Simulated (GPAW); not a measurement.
## Ballistic transport through a C3 chain between two Ag chains, from relaxation to T(E)

How well does a C3 chain between two Ag chains conduct once its atoms have relaxed, and how much do cheaper levels lose?

Method: GPAW LCAO, PAW setups; relaxation of the junction within the symmetry of its start, lead ends held, in the first sound run; inputs show where later runs differ, in GPAW 26.7.0.

**1. The starting structure**

The cell holds 17 atoms: 14 Ag and 3 C. Its edges and angles: a = 9.000 Å, b = 9.000 Å, c = 40.978 Å, α = 90.0°, β = 90.0°, γ = 90.0°. Regions: left lead, 7 atoms (7 Ag); channel, 3 atoms (3 C); right lead, 7 atoms (7 Ag). Vacuum lies along a and b. The structure is stacked along c, and the current runs across the ab planes.

**2. Relaxation**

Transmission follows bond lengths closely, so the atoms between the held lead ends are relaxed first, within whatever symmetry the start has.

run.py

```python
import json
from ase import Atoms
from ase.constraints import FixAtoms
from ase.optimize import BFGS
from gpaw import GPAW, FermiDirac

device = Atoms(
    ['Ag', 'Ag', 'Ag', 'Ag', 'Ag', 'Ag', 'Ag', 'C', 'C', 'C', 'Ag', 'Ag', 'Ag', 'Ag', 'Ag', 'Ag', 'Ag'],
    positions=[
        [4.50000, 4.50000, 1.33000],
        [4.50000, 4.50000, 3.99000],
        [4.50000, 4.50000, 6.65000],
        [4.50000, 4.50000, 9.31000],
        [4.50000, 4.50000, 11.97000],
        [4.50000, 4.50000, 14.63000],
        [4.50000, 4.50000, 17.29000],
        [4.50000, 4.50000, 19.20420],
        [4.50000, 4.50000, 20.43420],
        [4.50000, 4.50000, 21.77420],
        [4.50000, 4.50000, 23.68840],
        [4.50000, 4.50000, 26.34840],
        [4.50000, 4.50000, 29.00840],
        [4.50000, 4.50000, 31.66840],
        [4.50000, 4.50000, 34.32840],
        [4.50000, 4.50000, 36.98840],
        [4.50000, 4.50000, 39.64840]],
    cell=[[9.0, 0.0, 0.0], [0.0, 9.0, 0.0], [0.0, 0.0, 40.9784]],
    pbc=True)

device.set_constraint(FixAtoms([0, 1, 2, 3, 4, 5, 11, 12, 13, 14, 15, 16]))
device.calc = GPAW(mode='lcao', basis='dzp', xc='PBE', h=0.18,
                   kpts={'size': (1, 1, 2), 'gamma': True},
                   symmetry={'tolerance': 1e-3, 'extra_ids': [1, 1, 1, 1, 1, 1, 0, 0, 0, 0, 0, 1, 1, 1, 1, 1, 1]},
                   occupations=FermiDirac(0.1), maxiter=250,
                   mixer=dict(beta=0.1, nmaxold=8, weight=100.0),
                   convergence=dict(density=0.0001), txt='relax.txt')
path = []
opt = BFGS(device, maxstep=0.15)
opt.attach(lambda: path.append((device.get_potential_energy(), device.positions.tolist(), device.get_forces().tolist())))
relaxed = bool(opt.run(fmax=0.05, steps=50))
json.dump(dict(relaxed=relaxed, path=path, positions=device.positions.tolist(), moments=device.get_magnetic_moments().tolist(),
               forces=device.get_forces(apply_constraint=False).tolist()), open('result.json', 'w'))
```

On the command line:

```console
$ OMP_NUM_THREADS=1 OPENBLAS_NUM_THREADS=1 python run.py
```

Output:

```text
Step          Energy          fmax
BFGS:    0      -32.976832        6.806397
BFGS:    1      -32.717015       10.465986
BFGS:    2      -33.213414        1.420479
BFGS:    3      -33.247844        0.865531
BFGS:    4      -33.265480        0.384212
BFGS:    5      -33.278017        0.092675
BFGS:    6      -33.278203        0.071471
BFGS:    7      -33.278313        0.046928
```

Run time: 14 min. Hardware: 1 thread of Intel Xeon Platinum 8375C at 2.90GHz (Ice Lake), shared host; peak memory 2 GiB.

Relaxation path:

```csv
step,energy less that of the first step (eV),largest force (eV/Å)
1,0.0000,6.8064
2,0.2586,10.4660
3,-0.2378,1.4205
4,-0.2724,0.8655
5,-0.2911,0.3842
6,-0.3041,0.0927
7,-0.3042,0.0715
8,-0.3044,0.0469
```

The atoms that moved most (Å):

```csv
atom,dx,dy,dz,length
Ag7,0.000,0.000,-0.094,0.094
Ag11,0.000,0.000,0.080,0.080
C9,0.000,0.000,0.045,0.045
C8,0.000,0.000,-0.029,0.029
C10,0.000,0.000,0.009,0.009
```

The relaxation lowered the energy of the cell by 0.304 eV (energies extrapolated to zero smearing; the optimiser's log prints free energies). The largest force left on a free atom is 0.047 eV/Å.

**3. Double-zeta polarised basis**

The script solves lead and junction separately, takes H and S in the orbital basis, and joins semi-infinite leads through their self-energies; the dzp basis is the working standard.

This step: GPAW LCAO, PAW setups; Landauer transmission from Green's functions with principal layers (ASE), zero bias (GPAW 26.7.0).

run.py

```python
import json
import numpy as np
from ase import Atoms
from ase.transport.calculators import TransportCalculator
from gpaw import GPAW, FermiDirac
from gpaw.lcao.tools import get_lcao_hamiltonian
from scipy.linalg import eigh

# The junction with lead layers at both ends, along the third cell vector
device = Atoms(
    ['Ag', 'Ag', 'Ag', 'Ag', 'Ag', 'Ag', 'Ag', 'C', 'C', 'C', 'Ag', 'Ag', 'Ag', 'Ag', 'Ag', 'Ag', 'Ag'],
    positions=[
        [4.50000, 4.50000, 1.33000],
        [4.50000, 4.50000, 3.99000],
        [4.50000, 4.50000, 6.65000],
        [4.50000, 4.50000, 9.31000],
        [4.50000, 4.50000, 11.97000],
        [4.50000, 4.50000, 14.63000],
        [4.50000, 4.50000, 17.19599],
        [4.50000, 4.50000, 19.17554],
        [4.50000, 4.50000, 20.47921],
        [4.50000, 4.50000, 21.78298],
        [4.50000, 4.50000, 23.76796],
        [4.50000, 4.50000, 26.34840],
        [4.50000, 4.50000, 29.00840],
        [4.50000, 4.50000, 31.66840],
        [4.50000, 4.50000, 34.32840],
        [4.50000, 4.50000, 36.98840],
        [4.50000, 4.50000, 39.64840]],
    cell=[[9.0, 0.0, 0.0], [0.0, 9.0, 0.0], [0.0, 0.0, 40.9784]],
    pbc=True)

# One principal layer of the lead: the first 4 atoms of the device
lead = Atoms(
    ['Ag', 'Ag', 'Ag', 'Ag'],
    positions=[
        [4.50000, 4.50000, 1.33000],
        [4.50000, 4.50000, 3.99000],
        [4.50000, 4.50000, 6.65000],
        [4.50000, 4.50000, 9.31000]],
    cell=[[9.0, 0.0, 0.0], [0.0, 9.0, 0.0], [0.0, 0.0, 10.64]],
    pbc=True)

settings = dict(mode='lcao', basis='dzp', xc='PBE', h=0.2,
                occupations=FermiDirac(0.1), maxiter=250,
                mixer=dict(beta=0.1, nmaxold=8, weight=100.0),
                convergence=dict(density=0.0001))
energies = np.arange(-2, 2 + 1e-9, 0.025)
eta = 0.0001
n1, n2 = 1, 1
# k and -k transmit alike, so half of the mesh across the current serves
mesh = [(i, j) for i in range(n1) for j in range(n2) if (i, j) <= (-i % n1, -j % n2)]
weights = np.array([1 if (i, j) == (-i % n1, -j % n2) else 2 for i, j in mesh]) / (n1 * n2)

# [... helper functions left out ...]
fermi_lead = ground_state(lead, (1, 1, 11), 'lead.txt')
fermi_device = ground_state(device, (1, 1, 2), 'device.txt')
# [... loop over the mesh left out, but for ...]
        # Shift the lead onto the potential of the device's first layer
        shift = ((H[:, 0, 0] - H0[:, 0, 0]) / S0[0, 0]).real.mean()
# [...]
kT = 8.617333e-5 * 300
bias = [0.1, 0.2, 0.5, 1.0, 1.5, 2.0]
# [... integrals and printing left out ...]
```

Output:

```text
basis functions: device 417, principal layer 108
Fermi level: lead -3.7843 eV, device -3.7822 eV; lead shifted by -0.0198 eV
largest coupling past the next layer 3.56e-05 eV, largest misfit of the first layer 0.168 eV
  E-E_F (eV)   T (one spin)  channels
    -2.000    7.9347e-02    3.0000
    -1.975    6.3348e-02    3.0000
    -1.950    4.9391e-02    3.0000
    -1.925    3.7317e-02    3.0000
    -1.900    2.7193e-02    3.0000
    -1.875    1.9138e-02    3.0000
    -1.850    1.3090e-02    3.0000
    -1.825    8.7419e-03    3.0000
    -1.800    5.6239e-03    3.0000
    -1.775    3.8688e-03    1.0000
    -1.750    2.6142e-03    1.0000
    -1.725    1.6229e-03    1.0000
    -1.700    8.3666e-04    1.0000
    -1.675    3.2178e-04    1.0000
    -1.650    8.5057e-05    1.0000
    -1.625    6.5441e-06    1.0000
[...]
1.825    3.3395e-03    1.0000
     1.850    3.3300e-03    1.0000
     1.875    3.3206e-03    1.0000
     1.900    3.3113e-03    1.0000
     1.925    3.3020e-03    1.0000
     1.950    3.2927e-03    1.0000
     1.975    3.2834e-03    1.0000
     2.000    3.2741e-03    1.0000
conductance at 300 K: 0.0074149 G0 a cell; thermopower 3.718 uV/K
current from the zero-bias T(E) at 0.1 V: 0.057392 uA
current from the zero-bias T(E) at 0.2 V: 0.11444 uA
current from the zero-bias T(E) at 0.5 V: 0.28071 uA
current from the zero-bias T(E) at 1.0 V: 0.53641 uA
current from the zero-bias T(E) at 1.5 V: 0.75824 uA
current from the zero-bias T(E) at 2.0 V: 0.89802 uA
```

Wall time 2.3 min (1 thread); peak memory 1.5 GiB.

This step gave:

```
conductance                                             : 0.007415 G₀
thermopower                                             : 3.718 μV/K
largest coupling past the next principal layer          : 3.56e-5 eV
largest misfit of the first principal layer             : 0.1683 eV
shift that aligns the lead                              : -0.01984 eV
basis functions of the junction                         : 417
basis functions of a principal layer                    : 108
transmission at the Fermi level (one spin)              : 0.007436
open channels of the lead at the Fermi level (one spin) : 1
```

One spin. Table of transmission, zone mean by energy, zero at the Fermi level:

energy (eV), transmission, zone mean and a bar from the least value:
```
   -2.000     0.0793 ##############################
   -1.900     0.0272 ##########
   -1.800     0.0056 ##
   -1.700     0.0008 
   -1.600     0.0000 
   -1.500     0.0000 
   -1.400     0.0000 
   -1.300     0.0000 
   -1.200     0.0000 
   -1.100     0.0000 
   -1.075     0.0007 
   -1.000     0.0003 
   -0.900     0.0028 #
   -0.800     0.0051 ##
   -0.700     0.0064 ##
   -0.600     0.0074 ###
   -0.500     0.0077 ###
   -0.400     0.0077 ###
   -0.300     0.0078 ###
   -0.200     0.0078 ###
   -0.100     0.0077 ###
    0.000     0.0074 ###
    0.100     0.0070 ###
    0.200     0.0064 ##
    0.300     0.0058 ##
    0.400     0.0053 ##
    0.500     0.0049 ##
    0.600     0.0045 ##
    0.700     0.0043 ##
    0.800     0.0041 ##
    0.900     0.0039 #
    1.000     0.0038 #
    1.100     0.0037 #
    1.200     0.0036 #
    1.300     0.0036 #
    1.400     0.0035 #
    1.500     0.0035 #
    1.600     0.0034 #
    1.700     0.0034 #
    1.800     0.0033 #
    1.900     0.0033 #
    2.000     0.0033 #
```

Crossings of the lead's bands, unfolded to its shortest repeat. Table of open channels, zone mean by energy, zero at the Fermi level:

```csv
energy (eV),"open channels, zone mean"
-2.000,3
-1.800,3
-1.600,0
-1.400,0
-1.200,0
-1.000,1
-0.800,1
-0.600,1
-0.400,1
-0.200,1
0.000,1
0.200,1
0.400,1
0.600,1
0.800,1
1.000,1
1.200,1
1.400,1
1.600,1
1.800,1
2.000,1
```

Not self-consistent under bias; the bias window is split evenly. Table of current through one cell, from the zero-bias transmission by bias:

```csv
bias (V),"current through one cell, from the zero-bias transmission (μA)"
0.100,0.0574
0.200,0.114
0.500,0.281
1.000,0.536
1.500,0.758
2.000,0.898
```

The transmission of the three most open eigenchannels by energy, zero at the Fermi level:

```csv
energy (eV),channel 1,channel 2,channel 3
-2.000,0.0517,0.0138,0.0138
-1.900,0.0199,0.00363,0.00363
-1.800,0.00554,4.0e-5,4.0e-5
-1.700,8.4e-4,8.9e-11,0
-1.600,0,0,0
-1.500,8.3e-11,0,0
-1.400,8.3e-11,0,0
-1.300,7.9e-11,0,0
-1.200,4.4e-11,0,0
-1.100,5.3e-9,8.5e-11,0
-1.000,2.9e-4,1.3e-11,0
-0.900,0.00279,6.9e-11,0
-0.800,0.00513,8.1e-11,0
-0.700,0.00638,8.5e-11,0
-0.600,0.00739,8.7e-11,0
-0.500,0.00772,8.9e-11,0
-0.400,0.00774,8.9e-11,0
-0.300,0.00777,9.0e-11,0
-0.200,0.00780,9.1e-11,0
-0.100,0.00772,9.1e-11,0
0.000,0.00744,9.2e-11,0
0.100,0.00697,9.2e-11,0
0.200,0.00640,9.2e-11,0
0.300,0.00583,9.3e-11,0
0.400,0.00531,9.3e-11,0
0.500,0.00487,9.3e-11,0
0.600,0.00452,9.3e-11,0
0.700,0.00425,9.3e-11,0
0.800,0.00405,9.3e-11,0
0.900,0.00390,9.3e-11,0
1.000,0.00379,9.2e-11,0
1.100,0.00370,9.2e-11,0
1.200,0.00363,9.2e-11,0
1.300,0.00357,9.1e-11,0
1.400,0.00352,9.1e-11,0
1.500,0.00347,9.0e-11,0
1.600,0.00343,8.9e-11,0
1.700,0.00339,8.8e-11,0
1.800,0.00335,8.7e-11,0
1.900,0.00331,8.6e-11,0
2.000,0.00327,8.4e-11,0
```

Couplings past the next layer reach 3.6e-5 eV, small enough to drop; the matrix elements of the cell's first layer differ from the bulk lead's by up to 0.17 eV. That layer keeps its own values in the calculation, and only beyond it is the lead taken as perfect. The Fermi levels of lead and junction count from different zeros of potential, one for each periodic cell; with both set to zero, the small remaining shift is what aligns them. By hand: G = 0.007415 × 77.48 μS = 0.575 μS, a resistance of 1741 kΩ; at 0.1 V a linear junction would pass 0.0575 μA, and the integral over the bias window gives 0.0574 μA. Mott's formula, S = -(π²/3)(k_B²T/e) d ln T/dE, has the prefactor 7.33 μV/K·eV at 300 K; T = 0.007527 at -0.025 eV and 0.007334 at 0.025 eV give a slope of -0.520 per eV and S = 3.81 μV/K, beside 3.72 μV/K from the thermal integral, which interpolates the same grid.

**4. GPAW, szp: basis = "szp(dzp)"**

The second zeta is dropped, the polarisation orbitals stay.

Edit run.py of step 3 so:

```diff
@@ -43,3 +43,3 @@
 
-settings = dict(mode='lcao', basis='dzp', xc='PBE', h=0.2,
+settings = dict(mode='lcao', basis='szp(dzp)', xc='PBE', h=0.2,
                 occupations=FermiDirac(0.1), maxiter=250,
```

Output:

```text
basis functions: device 237, principal layer 60
Fermi level: lead -3.7331 eV, device -3.8587 eV; lead shifted by -0.0135 eV
largest coupling past the next layer 3.56e-05 eV, largest misfit of the first layer 0.171 eV
  E-E_F (eV)   T (one spin)  channels
    -2.000    7.5109e-02    3.0000
    -1.975    6.1563e-02    3.0000
    -1.950    4.9474e-02    3.0000
    -1.925    3.8678e-02    3.0000
    -1.900    2.9151e-02    3.0000
    -1.875    2.1008e-02    3.0000
    -1.850    1.4422e-02    3.0000
    -1.825    9.4529e-03    3.0000
    -1.800    5.9296e-03    3.0000
    -1.775    3.5006e-03    3.0000
    -1.750    2.0349e-03    1.0000
    -1.725    1.1950e-03    1.0000
    -1.700    6.2051e-04    1.0000
    -1.675    2.6692e-04    1.0000
    -1.650    9.0388e-05    1.0000
    -1.625    2.2032e-05    1.0000
[...]
1.825    2.1697e-03    1.0000
     1.850    2.1572e-03    1.0000
     1.875    2.1452e-03    1.0000
     1.900    2.1338e-03    1.0000
     1.925    2.1228e-03    1.0000
     1.950    2.1124e-03    1.0000
     1.975    2.1024e-03    1.0000
     2.000    2.0930e-03    1.0000
conductance at 300 K: 0.006672 G0 a cell; thermopower 5.053 uV/K
current from the zero-bias T(E) at 0.1 V: 0.051633 uA
current from the zero-bias T(E) at 0.2 V: 0.1029 uA
current from the zero-bias T(E) at 0.5 V: 0.2514 uA
current from the zero-bias T(E) at 1.0 V: 0.47277 uA
current from the zero-bias T(E) at 1.5 V: 0.64614 uA
current from the zero-bias T(E) at 2.0 V: 0.74107 uA
```

It took 1.8 min on 1 thread; peak memory 1.4 GiB.

This step gave:

| Quantity | Value |
| --- | --- |
| conductance | 0.006672 G₀ |
| thermopower | 5.053 μV/K |
| largest misfit of the first principal layer | 0.1706 eV |
| shift that aligns the lead | -0.01345 eV |
| basis functions of the junction | 237 |
| basis functions of a principal layer | 60 |
| transmission at the Fermi level (one spin) | 0.006694 |

One spin. Table of transmission, zone mean by energy, zero at the Fermi level:

```csv
energy (eV),"transmission, zone mean"
-2.000,0.0751
-1.900,0.0292
-1.800,0.00593
-1.700,6.2e-4
-1.600,1.2e-6
-1.500,4.4e-11
-1.400,4.5e-11
-1.300,4.5e-11
-1.200,4.1e-11
-1.100,0
-1.000,1.2e-4
-0.900,0.00135
-0.800,0.00321
-0.700,0.00449
-0.600,0.00586
-0.500,0.00659
-0.400,0.00684
-0.300,0.00702
-0.200,0.00714
-0.175,0.00715
-0.100,0.00706
0.000,0.00669
0.100,0.00614
0.200,0.00552
0.300,0.00493
0.400,0.00441
0.500,0.00398
0.600,0.00362
0.700,0.00333
0.800,0.00311
0.900,0.00293
1.000,0.00279
1.100,0.00268
1.200,0.00259
1.300,0.00251
1.400,0.00244
1.500,0.00237
1.600,0.00230
1.700,0.00224
1.800,0.00218
1.900,0.00213
2.000,0.00209
```

Crossings of the lead's bands, unfolded to its shortest repeat. Open channels, zone mean against energy, zero at the Fermi level:

energy (eV), open channels, zone mean and a bar:
```
   -2.000       3.00 ##############################
   -1.900       3.00 ##############################
   -1.800       3.00 ##############################
   -1.700       1.00 ##########
   -1.600       1.00 ##########
   -1.500       0.00 
   -1.400       0.00 
   -1.300       0.00 
   -1.200       0.00 
   -1.100       0.00 
   -1.000       1.00 ##########
   -0.900       1.00 ##########
   -0.800       1.00 ##########
   -0.700       1.00 ##########
   -0.600       1.00 ##########
   -0.500       1.00 ##########
   -0.400       1.00 ##########
   -0.300       1.00 ##########
   -0.200       1.00 ##########
   -0.100       1.00 ##########
    0.000       1.00 ##########
    0.100       1.00 ##########
    0.200       1.00 ##########
    0.300       1.00 ##########
    0.400       1.00 ##########
    0.500       1.00 ##########
    0.600       1.00 ##########
    0.700       1.00 ##########
    0.800       1.00 ##########
    0.900       1.00 ##########
    1.000       1.00 ##########
    1.100       1.00 ##########
    1.200       1.00 ##########
    1.300       1.00 ##########
    1.400       1.00 ##########
    1.500       1.00 ##########
    1.600       1.00 ##########
    1.700       1.00 ##########
    1.800       1.00 ##########
    1.900       1.00 ##########
    2.000       1.00 ##########
```

Not self-consistent under bias; the bias window is split evenly. Table of current through one cell, from the zero-bias transmission by bias:

```csv
bias (V),"current through one cell, from the zero-bias transmission (μA)"
0.100,0.0516
0.200,0.103
0.500,0.251
1.000,0.473
1.500,0.646
2.000,0.741
```

Table of transmission of the three most open eigenchannels by energy, zero at the Fermi level:

```csv
energy (eV),channel 1,channel 2,channel 3
-2.000,0.0510,0.0121,0.0121
-1.900,0.0202,0.00446,0.00446
-1.800,0.00494,4.9e-4,4.9e-4
-1.700,6.2e-4,3.3e-11,1.0e-11
-1.600,1.2e-6,3.2e-11,0
-1.500,4.4e-11,0,0
-1.400,4.5e-11,0,0
-1.300,4.5e-11,0,0
-1.200,4.1e-11,0,0
-1.100,0,0,0
-1.000,1.2e-4,4.7e-11,0
-0.900,0.00135,5.7e-11,0
-0.800,0.00321,6.1e-11,0
-0.700,0.00449,6.3e-11,0
-0.600,0.00586,6.4e-11,0
-0.500,0.00659,6.6e-11,0
-0.400,0.00684,6.7e-11,0
-0.300,0.00702,7.0e-11,0
-0.200,0.00714,7.2e-11,0
-0.100,0.00706,7.6e-11,0
0.000,0.00669,7.9e-11,0
0.100,0.00614,8.3e-11,0
0.200,0.00552,8.6e-11,0
0.300,0.00493,9.0e-11,0
0.400,0.00441,9.3e-11,0
0.500,0.00398,9.6e-11,0
0.600,0.00362,9.9e-11,0
0.700,0.00333,1.0e-10,0
0.800,0.00311,1.0e-10,0
0.900,0.00293,1.1e-10,0
1.000,0.00279,1.1e-10,0
1.100,0.00268,1.1e-10,0
1.200,0.00259,1.1e-10,0
1.300,0.00251,1.1e-10,0
1.400,0.00244,1.2e-10,0
1.500,0.00237,1.2e-10,0
1.600,0.00230,1.2e-10,0
1.700,0.00224,1.2e-10,0
1.800,0.00218,1.2e-10,0
1.900,0.00213,1.2e-10,0
2.000,0.00209,1.2e-10,0
```

The conductance, 0.00667 G₀, lies 10 % below that of the dzp run.

**5. GPAW, sz: basis = "sz(dzp)"**

One function for each valence shell of the setup, as for a first survey of a large system.

Edit run.py of step 4 so:

```diff
@@ -43,3 +43,3 @@
 
-settings = dict(mode='lcao', basis='szp(dzp)', xc='PBE', h=0.2,
+settings = dict(mode='lcao', basis='sz(dzp)', xc='PBE', h=0.2,
                 occupations=FermiDirac(0.1), maxiter=250,
```

Output:

```text
basis functions: device 180, principal layer 48
Fermi level: lead -3.7330 eV, device -3.8978 eV; lead shifted by -0.0165 eV
largest coupling past the next layer 3.59e-05 eV, largest misfit of the first layer 0.090 eV
  E-E_F (eV)   T (one spin)  channels
    -2.000    1.7163e-01    3.0000
    -1.975    1.4619e-01    3.0000
    -1.950    1.2448e-01    3.0000
[...]
1.975    9.4193e-04    1.0000
     2.000    9.5042e-04    1.0000
conductance at 300 K: 0.0032182 G0 a cell; thermopower 9.502 uV/K
current from the zero-bias T(E) at 0.1 V: 0.02492 uA
current from the zero-bias T(E) at 0.2 V: 0.049754 uA
current from the zero-bias T(E) at 0.5 V: 0.12296 uA
current from the zero-bias T(E) at 1.0 V: 0.23908 uA
current from the zero-bias T(E) at 1.5 V: 0.33709 uA
current from the zero-bias T(E) at 2.0 V: 0.38048 uA
```

Wall time 78 s (1 thread); peak memory 1.4 GiB.

This step gave:

```yaml
conductance: 0.003218 G₀
thermopower: 9.502 μV/K
largest_coupling_past_the_next_principal_layer: 3.59e-5 eV
largest_misfit_of_the_first_principal_layer: 0.08975 eV
shift_that_aligns_the_lead: -0.01647 eV
basis_functions_of_the_junction: 180
basis_functions_of_a_principal_layer: 48
transmission_at_the_fermi_level_one_spin: 0.003224
```

One spin. Transmission, zone mean against energy, zero at the Fermi level:

```csv
energy (eV),"transmission, zone mean"
-2.000,0.172
-1.900,0.0899
-1.800,0.0425
-1.700,0.0124
-1.600,0.00106
-1.500,4.3e-7
-1.400,1.4e-11
-1.300,0
-1.200,0
-1.100,7.8e-12
-1.000,1.8e-5
-0.900,6.8e-4
-0.800,0.00228
-0.700,0.00332
-0.600,0.00415
-0.500,0.00437
-0.400,0.00426
-0.300,0.00410
-0.200,0.00391
-0.100,0.00362
0.000,0.00322
0.100,0.00278
0.200,0.00236
0.300,0.00200
0.400,0.00170
0.500,0.00146
0.600,0.00128
0.700,0.00115
0.800,0.00105
0.900,9.7e-4
1.000,9.2e-4
1.100,8.9e-4
1.200,8.6e-4
1.300,8.5e-4
1.400,8.5e-4
1.500,8.5e-4
1.600,8.6e-4
1.700,8.7e-4
1.800,8.9e-4
1.900,9.2e-4
2.000,9.5e-4
```

The conductance, 0.00322 G₀, lies 57 % below that of the dzp run.

(Continued in part 2 of 2.)

[Logs are printed without paths, hosts, clocks, repeated set-up lines and the standing remarks that a program may print on its own settings, such as how far it seeks lower states.]

[Hosts, paths, dates, database ids (printed as entryN), source tags and the programs' standing remarks are cut or masked in the printed files.]
